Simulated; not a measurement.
```
Li5Zn2, from a guessed structure to a relaxed one
1.0
     2.25316    1.30086    6.36185
    -2.25316    1.30086    6.36185
     0.00000   -2.60172    6.36185
Zn Li
2 5
Direct
  0.93327 0.93327 0.93327
  0.06673 0.06673 0.06673
  0.64484 0.64484 0.64484
  0.35516 0.35516 0.35516
  0.78800 0.78800 0.78800
  0.21200 0.21200 0.21200
  0.50000 0.50000 0.50000
# method: DFT, r2SCAN, plane-wave PAW, files of the set soft_1, scalar-relativistic, no spin, cell and ions relaxed at zero pressure; PAW set soft_1 (and 1 further level or step)
# program: unnamed code
# settings of one run: cutoff 500 eV, 7×7×7 k-mesh, Fermi-Dirac occupations, smearing width 0.05 eV, PAW set soft 1
# cost: 2 runs, 13 s in all on 4 threads of AMD EPYC 9B45 (Zen 5), shared host (the runs of this entry)
# notes: Bands cross the Fermi level, so it is a metal or semimetal at this level. The electron count is odd, which forces that without spin polarisation or a larger cell.
# space group, relaxed: R-3m
# conventional cell: a = 4.506, b = 4.506, c = 19.086 Å; α = 90.0°, β = 90.0°, γ = 120.0°
# volume per atom: 15.98 Å³ (guess 15.47)
```

[Logs are printed without paths, hosts, clocks, repeated set-up lines and the standing remarks that a program may print on its own settings, such as how far it seeks lower states.]

[Hosts, paths, dates, database ids (printed as entryN), source tags and the programs' standing remarks are cut or masked in the printed files.]
